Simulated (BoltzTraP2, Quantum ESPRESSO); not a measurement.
# Strain and the band edges of SnO2 (invented, CdI2 type)

Aim: how do the band edges of SnO2 (invented, CdI2 type) move and split under small strains? The cell was relaxed beforehand at this level; its volume lies 27.4 % under that of the starting entry.

Main program and level: Quantum ESPRESSO 7.5; DFT LDA, scalar-relativistic, plane waves, PseudoDojo norm-conserving pseudopotentials.

## 1. The structure

Symmetry: P-3m1, No. 164, trigonal system. The conventional cell has a = 3.181 Å, b = 3.181 Å, c = 4.452 Å, α = 90.00°, β = 90.00°, γ = 120.00°. Sn has 6 O at 2.09 Å nearest. O has 3 Sn at 2.09 Å nearest. Farther neighbours and most contacts between anions are not listed.

## 2. Ground state

The self-consistent density of the unstrained cell, on which its band runs build.

The input, scf.in:

```
 &control
    calculation='scf',
    prefix='x',
    outdir='./tmp',
    pseudo_dir='./pseudo',
    tprnfor=.true.,
    tstress=.true.,
 /
 &system
    ibrav=0,
    nat=3,
    ntyp=2,
    ecutwfc=84.0,
    occupations='fixed',
    nbnd=15,
 /
 &electrons
    conv_thr=1.0d-12,
    mixing_beta=0.7,
    electron_maxstep=100,
 /
ATOMIC_SPECIES
 Sn    118.7100  Sn.upf
 O      15.9990  O.upf
CELL_PARAMETERS angstrom
     3.180976708    0.000000000    0.000000000
    -1.590488354    2.754806638    0.000000000
     0.000000000    0.000000000    4.451571039
ATOMIC_POSITIONS crystal
 Sn     0.000000000   0.000000000   0.000000000
 O      0.333333333   0.666666667   0.221832380
 O      0.666666667   0.333333333   0.778167620
K_POINTS automatic
 9 9 4 0 0 0
```

On the command line:

```sh
$ OMP_NUM_THREADS=1 mpirun -n 4 pw.x -nk 4 -in scf.in > scf.out
```

The log of the run:

```text
Program PWSCF v.7.5

     This program is part of the open-source Quantum ESPRESSO suite
     for quantum simulation of materials; please cite
         "P. Giannozzi et al., J. Phys.:Condens. Matter 21 395502 (2009);
         "P. Giannozzi et al., J. Phys.:Condens. Matter 29 465901 (2017);
         "P. Giannozzi et al., J. Chem. Phys. 152 154105 (2020);
     in publications or presentations arising from this work. More details at

     Message from routine setup:
[...]
SCF correction compared to forces is large: reduce conv_thr to get better values

     Computing stress (Cartesian axis) and pressure

          total   stress  (Ry/bohr**3)                   (kbar)     P=       -0.40
  -0.00000259   0.00000000   0.00000000           -0.38        0.00        0.00
   0.00000000  -0.00000259   0.00000000            0.00       -0.38        0.00
   0.00000000   0.00000000  -0.00000294            0.00        0.00       -0.43

     Writing all to output data dir ./tmp/x.save/ :
     XML data file, charge density, pseudopotentials, collected wavefunctions

   JOB DONE.
[key lines of the parts left out:]
!    total energy              =    -223.19683641 Ry
convergence has been achieved in  12 iterations
```

Wall time 11 s (4 MPI ranks of Arm Neoverse V1, shared host); peak memory 0.08 GiB; 45 s of CPU time.

A gap read on the k-mesh alone can miss the band edges.

Numbers from this step:

```yaml
free_energy: -3036.7477 eV
energy_per_atom: -1012.2492 eV
volume_per_atom: 13.00 Å³
pressure: -0.03967 GPa
gap_on_the_ground_state_mesh: 1.867 eV
```

At this level the gap is 1.87 eV on the k-mesh of the self-consistent run, which can miss the band edges.

## 3. Curvature at the band edges

Central differences along 13 directions give the curvature at each extremum. Two step lengths are used, which the caption names.

The input, bands.in:

```
 &control
  verbosity = 'high'
    calculation='bands',
    prefix='x',
    outdir='./tmp',
    pseudo_dir='./pseudo',
 /
 &system
  nbnd = 22
    ibrav=0,
    nat=3,
    ntyp=2,
    ecutwfc=84.0,
    occupations='fixed',
 /
 &electrons
  diago_full_acc = .true.
  diago_thr_init = 1.0d-9
    conv_thr=1.0d-12,
    mixing_beta=0.7,
    electron_maxstep=100,
 /
ATOMIC_SPECIES
 Sn    118.7100  Sn.upf
 O      15.9990  O.upf
CELL_PARAMETERS angstrom
     3.180976708    0.000000000    0.000000000
    -1.590488354    2.754806638    0.000000000
     0.000000000    0.000000000    4.451571039
ATOMIC_POSITIONS crystal
 Sn     0.000000000   0.000000000   0.000000000
 O      0.333333333   0.666666667   0.221832380
 O      0.666666667   0.333333333   0.778167620
K_POINTS crystal
 159
   0.000000000  0.000000000  0.000000000 1
   0.004050145 -0.002025073  0.000000000 1
   0.000000000  0.003507529  0.000000000 1
   0.000000000  0.000000000  0.005667916 1
   0.002863885  0.001048255  0.000000000 1
   0.002863885 -0.003912140  0.000000000 1
   0.002863885 -0.001431943  0.004007822 1
   0.002863885 -0.001431943 -0.004007822 1
      [... 151 more points cut here ...]
```

On the command line:

```sh
$ OMP_NUM_THREADS=1 mpirun -n 4 pw.x -nk 4 -in bands.in > bands.out
```

The log of the run:

```text
[banner, memory and clock lines left out]
Program PWSCF v.7.5

     Atomic positions and unit cell read from directory:
     ./tmp/x.save/

     Message from routine setup:
     using ibrav=0 with symmetry is DISCOURAGED, use correct ibrav instead

     G-vector sticks info

     bravais-lattice index     =            0
     lattice parameter (alat)  =       6.0112  a.u.
     unit-cell volume          =     263.2458 (a.u.)^3
     number of atoms/cell      =            3
     number of atomic types    =            2
     number of electrons       =        26.00
[...]
k = 0.0000 0.0041 0.0000 (  3403 PWs)   bands (ev):

[...]
18.8534  20.0892  25.1298  25.3987  25.5457  25.5896

          k = 0.0000 0.0000 0.0041 (  3403 PWs)   bands (ev):

[...]
18.8530  20.0888  25.1287  25.4431  25.5450  25.5450

     [... levels at further points cut ...]
          k = 0.3567 0.5540-0.3807 (  3411 PWs)   bands (ev):

   -12.7590 -12.6307 -12.0166 -11.9843 -11.9111  -8.0208  -7.7203   0.7882
     3.3612   3.3984   4.3953   7.4986   7.5299  13.9250  16.3583  17.9032
    18.2640  20.6295  21.1109  24.7267  25.7682  26.8815

     XML data file, pseudopotentials, collected wavefunctions
```

Wall time 23 s (4 MPI ranks); peak memory 0.09 GiB.

This step gave:

| Property | Result |
| --- | --- |
| gap | 1.858 eV |
| least direct gap at the extrema | 1.922 eV |

Principal masses from central differences at 0.008 and 0.03 1/Å; none where several bands meet, where no mass tensor could be fitted or where the gap at the point is too small for a parabola; 0.04 and 0.08 1/Å away from Γ, where the plane-wave count jumps with k. Band extrema:

| band | point | k1 | k2 | k3 | valleys in the zone | degeneracy | E - E_VBM (eV) | direct gap there (eV) | m1 (m_e) | m2 (m_e) | m3 (m_e) | DOS mass of one valley (m_e) | conductivity mass (m_e) | non-parabolicity (1/eV) |
| --- | --- | --- | --- | --- | --- | --- | --- | --- | --- | --- | --- | --- | --- | --- |
| conduction | Γ | 0 | 0 | 0 | 1 | 1 | 1.858 | 1.922 | 0.248 | 0.248 | 0.319 | 0.27 | 0.268 | - |
| valence | (0.07,0.1,0) | 0.0722 | 0.1025 | 0.002 | 12 | 1 | 0 | 3.174 | - | - | - | - | - | - |
| valence | H | 0.3333 | 0.3333 | -0.5 | 2 | 2 | -0.0874 | 6.42 | - | - | - | - | - | - |

The refined gap is 1.858 eV, 8 meV under the value on the ground-state mesh, which misses an extremum.

## 4. Ground state of the strained cell: uniform, +1 %

Uniform scaling of the cell gives the volume potentials and the stiffness against it.

The cell differs from the one that the last finished run ended in (a 3.181 → 3.213 Å, b 3.181 → 3.213 Å, c 4.452 → 4.496 Å).

The input, relax.in:

```
 &control
    calculation='relax',
    prefix='x',
    outdir='./tmp',
    pseudo_dir='./pseudo',
    tprnfor=.true.,
    tstress=.true.,
    forc_conv_thr=2.0d-05,
    etot_conv_thr=1.0d-07,
    nstep=40,
 /
 &system
    ibrav=0,
    nat=3,
    ntyp=2,
    ecutwfc=84.0,
    occupations='fixed',
    nbnd=15,
 /
 &electrons
    conv_thr=1.0d-10,
    mixing_beta=0.7,
    electron_maxstep=100,
 /
 &ions
 /
ATOMIC_SPECIES
 Sn    118.7100  Sn.upf
 O      15.9990  O.upf
CELL_PARAMETERS angstrom
     3.212786475    0.000000000    0.000000000
    -1.606393238    2.782354704    0.000000000
     0.000000000    0.000000000    4.496086749
ATOMIC_POSITIONS crystal
 Sn     0.000000000   0.000000000   0.000000000
 O      0.333333333   0.666666667   0.221832380
 O      0.666666667   0.333333333   0.778167620
K_POINTS automatic
 9 9 4 0 0 0
```

On the command line:

```sh
$ OMP_NUM_THREADS=1 mpirun -n 4 pw.x -nk 4 -in relax.in > relax.out
```

The log of the run:

```text
[banner, memory and clock lines left out]
Program PWSCF v.7.5

     Message from routine setup:
     using ibrav=0 with symmetry is DISCOURAGED, use correct ibrav instead

     G-vector sticks info

     bravais-lattice index     =            0
     lattice parameter (alat)  =       6.0713  a.u.
     unit-cell volume          =     271.2225 (a.u.)^3
     number of atoms/cell      =            3
     number of atomic types    =            2
     number of electrons       =        26.00
[...]
bfgs converged in   5 scf cycles and   4 bfgs steps
     (criteria: energy <  1.0E-07 Ry, force <  2.0E-05 Ry/Bohr)

     End of BFGS Geometry Optimization

     Final energy             =    -223.1960466467 Ry

     File ./tmp/x.bfgs deleted, as requested
Begin final coordinates

ATOMIC_POSITIONS (crystal)
[...]
O                0.3333333330        0.6666666670        0.2165123798
O                0.6666666670        0.3333333330        0.7834876202
End final coordinates

     XML data file, charge density, pseudopotentials, collected wavefunctions
[key lines of the parts left out:]
!    total energy              =    -223.19604665 Ry
convergence has been achieved in   5 iterations
```

The job ended after 32 s (4 MPI ranks; peak memory 0.18 GiB).

Step by step:

```csv
step,energy less that of the first step (eV),largest force (eV/Å)
1,0.0000,0.3289
2,-0.0038,0.2367
3,-0.0066,0.1345
4,-0.0079,0.0013
5,-0.0079,0.0001
```

The atoms that moved most (Å):

```
atom     dx     dy      dz  length
  O2  0.000  0.000  -0.024   0.024
  O3  0.000  0.000   0.024   0.024
```

The relaxed structure:

```
CELL_PARAMETERS angstrom
3.21279 0.00000 0.00000
-1.60639 2.78235 0.00000
0.00000 0.00000 4.49609
ATOMIC_POSITIONS crystal
Sn 0.00000 0.00000 0.00000
O 0.33333 0.66667 0.21651
O 0.66667 0.33333 0.78349
```

The relaxation ends 2.6 meV an atom lower, with a largest force of 8.7e-5 eV/Å.

## 5. Strained cell: uniform, +1 %

The levels at the band extrema in this cell.

The input, bands.in:

```
 &control
  verbosity = 'high'
    calculation='bands',
    prefix='x',
    outdir='./tmp',
    pseudo_dir='./pseudo',
 /
 &system
  nbnd = 19
    ibrav=0,
    nat=3,
    ntyp=2,
    ecutwfc=84.0,
    occupations='fixed',
 /
 &electrons
  diago_full_acc = .true.
  diago_thr_init = 1.0d-9
    conv_thr=1.0d-10,
    mixing_beta=0.7,
    electron_maxstep=100,
 /
 ATOMIC_SPECIES
 Sn    118.7100  Sn.upf
 O      15.9990  O.upf
CELL_PARAMETERS angstrom
     3.212786475    0.000000000    0.000000000
    -1.606393238    2.782354704    0.000000000
     0.000000000    0.000000000    4.496086749
ATOMIC_POSITIONS crystal
 Sn     0.000000000   0.000000000   0.000000000
 O      0.333333333   0.666666667   0.216512380
 O      0.666666667   0.333333333   0.783487620
K_POINTS crystal
 7
   0.000000000  0.000000000  0.000000000 1
  -0.174642011  0.102477939 -0.002013803 1
  -0.072164072 -0.102477939 -0.002013803 1
  -0.174642011  0.072164072  0.002013803 1
  -0.072164072  0.174642011  0.002013803 1
  -0.102477939 -0.072164072  0.002013803 1
   0.102477939 -0.174642011  0.002013803 1
```

On the command line:

```sh
$ OMP_NUM_THREADS=1 mpirun -n 4 pw.x -nk 4 -in bands.in > bands.out
```

The log of the run:

```text
[banner, memory and clock lines left out]
Program PWSCF v.7.5

     Atomic positions and unit cell read from directory:
     ./tmp/x.save/

     Message from routine setup:
     using ibrav=0 with symmetry is DISCOURAGED, use correct ibrav instead

     G-vector sticks info

     bravais-lattice index     =            0
     lattice parameter (alat)  =       6.0713  a.u.
     unit-cell volume          =     271.2225 (a.u.)^3
     number of atoms/cell      =            3
     number of atomic types    =            2
     number of electrons       =        26.00
[...]
18.6968  19.5250  21.8325

          k =-0.0722-0.1600-0.0014 (  3523 PWs)   bands (ev):

[...]
18.6968  19.5250  21.8325

          k =-0.1746-0.0175 0.0014 (  3523 PWs)   bands (ev):

[...]
18.6968  19.5250  21.8325

     [... levels at further points cut ...]
          k = 0.1025-0.1425 0.0014 (  3523 PWs)   bands (ev):

   -12.8355 -12.7815 -12.5888 -12.4396 -12.3968 -10.6791  -8.3877   2.9001
     4.6353   4.7958   5.9647   6.1729   7.1782  10.2094  13.7584  16.7596
    18.6968  19.5250  21.8325

     XML data file, pseudopotentials, collected wavefunctions
```

It took 1.8 s on 4 MPI ranks; peak memory 0.18 GiB; 6.9 s of CPU time.

From the highest filled level of the list; bands 1 to 13 are filled. Levels at the listed points:

| k1 | k2 | k3 | band 11 (eV) | band 12 (eV) | band 13 (eV) | band 14 (eV) | band 15 (eV) | band 16 (eV) |
| --- | --- | --- | --- | --- | --- | --- | --- | --- |
| 0 | 0 | 0 | -1.114 | -1.114 | -0.0932 | 1.728 | 5.733 | 11.01 |
| -0.1746 | 0.1025 | -0.002 | -1.214 | -1.005 | 0 | 3.031 | 6.58 | 9.581 |
| -0.0722 | -0.1025 | -0.002 | -1.214 | -1.005 | 0 | 3.031 | 6.58 | 9.581 |
| -0.1746 | 0.0722 | 0.002 | -1.214 | -1.005 | 0 | 3.031 | 6.58 | 9.581 |
| -0.0722 | 0.1746 | 0.002 | -1.214 | -1.005 | 0 | 3.031 | 6.58 | 9.581 |
| -0.1025 | -0.0722 | 0.002 | -1.214 | -1.005 | 0 | 3.031 | 6.58 | 9.581 |
| 0.1025 | -0.1746 | 0.002 | -1.214 | -1.005 | 0 | 3.031 | 6.58 | 9.581 |

## 6. Ground state of the strained cell: uniform, -1 %

The same strain reversed: the difference of the two runs gives the linear term.

The cell differs from the one that the last finished run ended in (a 3.213 → 3.149 Å, b 3.213 → 3.149 Å, c 4.496 → 4.407 Å).

Edit relax.in of step 4 so:

```diff
@@ -30,5 +30,5 @@
 CELL_PARAMETERS angstrom
-     3.212786475    0.000000000    0.000000000
-    -1.606393238    2.782354704    0.000000000
-     0.000000000    0.000000000    4.496086749
+     3.149166941    0.000000000    0.000000000
+    -1.574583470    2.727258572    0.000000000
+     0.000000000    0.000000000    4.407055329
 ATOMIC_POSITIONS crystal
```

On the command line:

```sh
$ OMP_NUM_THREADS=1 mpirun -n 4 pw.x -nk 4 -in relax.in > relax.out
```

The log of the run:

```text
[banner, memory and clock lines left out]
Program PWSCF v.7.5

     Message from routine setup:
     using ibrav=0 with symmetry is DISCOURAGED, use correct ibrav instead

     G-vector sticks info

     bravais-lattice index     =            0
     lattice parameter (alat)  =       5.9511  a.u.
     unit-cell volume          =     255.4272 (a.u.)^3
     number of atoms/cell      =            3
     number of atomic types    =            2
     number of electrons       =        26.00
[...]
bfgs converged in   5 scf cycles and   4 bfgs steps
     (criteria: energy <  1.0E-07 Ry, force <  2.0E-05 Ry/Bohr)

     End of BFGS Geometry Optimization

     Final energy             =    -223.1959929042 Ry

     File ./tmp/x.bfgs deleted, as requested
Begin final coordinates

ATOMIC_POSITIONS (crystal)
[...]
O                0.3333333330        0.6666666670        0.2272041595
O                0.6666666670        0.3333333330        0.7727958405
End final coordinates

     XML data file, charge density, pseudopotentials, collected wavefunctions
[key lines of the parts left out:]
!    total energy              =    -223.19599290 Ry
convergence has been achieved in   5 iterations
```

Elapsed: 31 s, on 4 MPI ranks; peak memory 0.18 GiB.

Step by step:

| step | energy less that of the first step (eV) | largest force (eV/Å) |
| --- | --- | --- |
| 1 | 0.0000 | 0.3679 |
| 2 | -0.0047 | 0.2492 |
| 3 | -0.0077 | 0.1198 |
| 4 | -0.0087 | 0.0011 |
| 5 | -0.0087 | 0.0000 |

The atoms that moved most (Å):

```csv
atom,dx,dy,dz,length
O2,0.000,0.000,0.024,0.024
O3,0.000,0.000,-0.024,0.024
```

Final coordinates:

```xyz
3
Lattice="3.1492 0.0000 0.0000 -1.5746 2.7273 0.0000 0.0000 0.0000 4.4071" Properties=species:S:1:pos:R:3 pbc="T T T"
Sn    0.0000    0.0000    0.0000
O     0.0000    1.8182    1.0013
O     1.5746    0.9091    3.4058
```

The relaxation ends 2.9 meV an atom lower, with a largest force of 4.9e-5 eV/Å.

## 7. Strained cell: uniform, -1 %

Edit bands.in of step 5 so:

```diff
@@ -26,9 +26,9 @@
 CELL_PARAMETERS angstrom
-     3.212786475    0.000000000    0.000000000
-    -1.606393238    2.782354704    0.000000000
-     0.000000000    0.000000000    4.496086749
+     3.149166941    0.000000000    0.000000000
+    -1.574583470    2.727258572    0.000000000
+     0.000000000    0.000000000    4.407055329
 ATOMIC_POSITIONS crystal
  Sn     0.000000000   0.000000000   0.000000000
- O      0.333333333   0.666666667   0.216512380
- O      0.666666667   0.333333333   0.783487620
+ O      0.333333333   0.666666667   0.227204160
+ O      0.666666667   0.333333333   0.772795840
 K_POINTS crystal
```

On the command line:

```sh
$ OMP_NUM_THREADS=1 mpirun -n 4 pw.x -nk 4 -in bands.in > bands.out
```

The log of the run:

```text
[banner, memory and clock lines left out]
Program PWSCF v.7.5

     Atomic positions and unit cell read from directory:
     ./tmp/x.save/

     Message from routine setup:
     using ibrav=0 with symmetry is DISCOURAGED, use correct ibrav instead

     G-vector sticks info

     bravais-lattice index     =            0
     lattice parameter (alat)  =       5.9511  a.u.
     unit-cell volume          =     255.4272 (a.u.)^3
     number of atoms/cell      =            3
     number of atomic types    =            2
     number of electrons       =        26.00
[...]
20.0068  20.9153  23.0214

          k =-0.0722-0.1600-0.0014 (  3317 PWs)   bands (ev):

[...]
20.0068  20.9153  23.0214

          k =-0.1746-0.0175 0.0014 (  3317 PWs)   bands (ev):

[...]
20.0068  20.9153  23.0214

     [... levels at further points cut ...]
          k = 0.1025-0.1425 0.0014 (  3317 PWs)   bands (ev):

   -11.9970 -11.9249 -11.7095 -11.5421 -11.4857 -10.0235  -7.6205   3.5921
     5.4314   5.6940   6.8593   7.0775   8.0730  11.3891  14.8795  18.0510
    20.0068  20.9153  23.0214

     XML data file, pseudopotentials, collected wavefunctions
```

It took 1.7 s on 4 MPI ranks; peak memory 0.18 GiB.

From the highest filled level of the list; bands 1 to 13 are filled. Levels at the listed points:

| k1 | k2 | k3 | band 11 (eV) | band 12 (eV) | band 13 (eV) | band 14 (eV) | band 15 (eV) | band 16 (eV) |
| --- | --- | --- | --- | --- | --- | --- | --- | --- |
| 0 | 0 | 0 | -1.062 | -1.062 | -0.0361 | 1.988 | 5.848 | 11.47 |
| -0.1746 | 0.1025 | -0.002 | -1.214 | -0.9955 | 0 | 3.316 | 6.806 | 9.978 |
| -0.0722 | -0.1025 | -0.002 | -1.214 | -0.9955 | 0 | 3.316 | 6.806 | 9.978 |
| -0.1746 | 0.0722 | 0.002 | -1.214 | -0.9955 | 0 | 3.316 | 6.806 | 9.978 |
| -0.0722 | 0.1746 | 0.002 | -1.214 | -0.9955 | 0 | 3.316 | 6.806 | 9.978 |
| -0.1025 | -0.0722 | 0.002 | -1.214 | -0.9955 | 0 | 3.316 | 6.806 | 9.978 |
| 0.1025 | -0.1746 | 0.002 | -1.214 | -0.9955 | 0 | 3.316 | 6.806 | 9.978 |

## 8. Ground state of the strained cell: along x, +1 %

A stretch along x gives the potentials and stresses for that axis.

The cell differs from the one that the last finished run ended in (a 3.149 → 3.213 Å, b 3.149 → 3.189 Å, c 4.407 → 4.452 Å, γ 120.0 → 120.2°).

Edit relax.in of step 6 so:

```diff
@@ -30,5 +30,5 @@
 CELL_PARAMETERS angstrom
-     3.149166941    0.000000000    0.000000000
-    -1.574583470    2.727258572    0.000000000
-     0.000000000    0.000000000    4.407055329
+     3.212786475    0.000000000    0.000000000
+    -1.606393238    2.754806638    0.000000000
+     0.000000000    0.000000000    4.451571039
 ATOMIC_POSITIONS crystal
```

On the command line:

```sh
$ OMP_NUM_THREADS=1 mpirun -n 4 pw.x -nk 4 -in relax.in > relax.out
```

The log of the run:

```text
[banner, memory and clock lines left out]
Program PWSCF v.7.5

     Message from routine setup:
     using ibrav=0 with symmetry is DISCOURAGED, use correct ibrav instead

     G-vector sticks info

     bravais-lattice index     =            0
     lattice parameter (alat)  =       6.0713  a.u.
     unit-cell volume          =     265.8783 (a.u.)^3
     number of atoms/cell      =            3
     number of atomic types    =            2
     number of electrons       =        26.00
[...]
bfgs converged in   6 scf cycles and   5 bfgs steps
     (criteria: energy <  1.0E-07 Ry, force <  2.0E-05 Ry/Bohr)

     End of BFGS Geometry Optimization

     Final energy             =    -223.1965596263 Ry

     File ./tmp/x.bfgs deleted, as requested
Begin final coordinates

ATOMIC_POSITIONS (crystal)
[...]
O                0.3334424544        0.6668849098        0.2202073331
O                0.6665575456        0.3331150902        0.7797926669
End final coordinates

     XML data file, charge density, pseudopotentials, collected wavefunctions
[key lines of the parts left out:]
!    total energy              =    -223.19655963 Ry
convergence has been achieved in   3 iterations
```

The job ended after 74 s (4 MPI ranks; peak memory 0.18 GiB).

Step by step:

```csv
step,energy less that of the first step (eV),largest force (eV/Å)
1,0.0000,0.1031
2,-0.0004,0.0730
3,-0.0006,0.0399
4,-0.0007,0.0009
5,-0.0007,0.0007
6,-0.0007,0.0005
```

The relaxed structure:

```
CELL_PARAMETERS angstrom
3.21279 0.00000 0.00000
-1.60639 2.75481 0.00000
0.00000 0.00000 4.45157
ATOMIC_POSITIONS crystal
Sn 0.00000 0.00000 0.00000
O 0.33344 0.66688 0.22021
O 0.66656 0.33312 0.77979
```

The relaxation ends 0.2 meV an atom lower, with a largest force of 4.9e-4 eV/Å.

[end of part 1 of 3]

[Launcher and loader lines and one remark on files are left out of these logs.]

[Logs are printed without paths, hosts, clocks, repeated set-up lines and the standing remarks that a program may print on its own settings, such as how far it seeks lower states.]

[Hosts, paths, dates, database ids (printed as entryN), source tags and the programs' standing remarks are cut or masked in the printed files.]
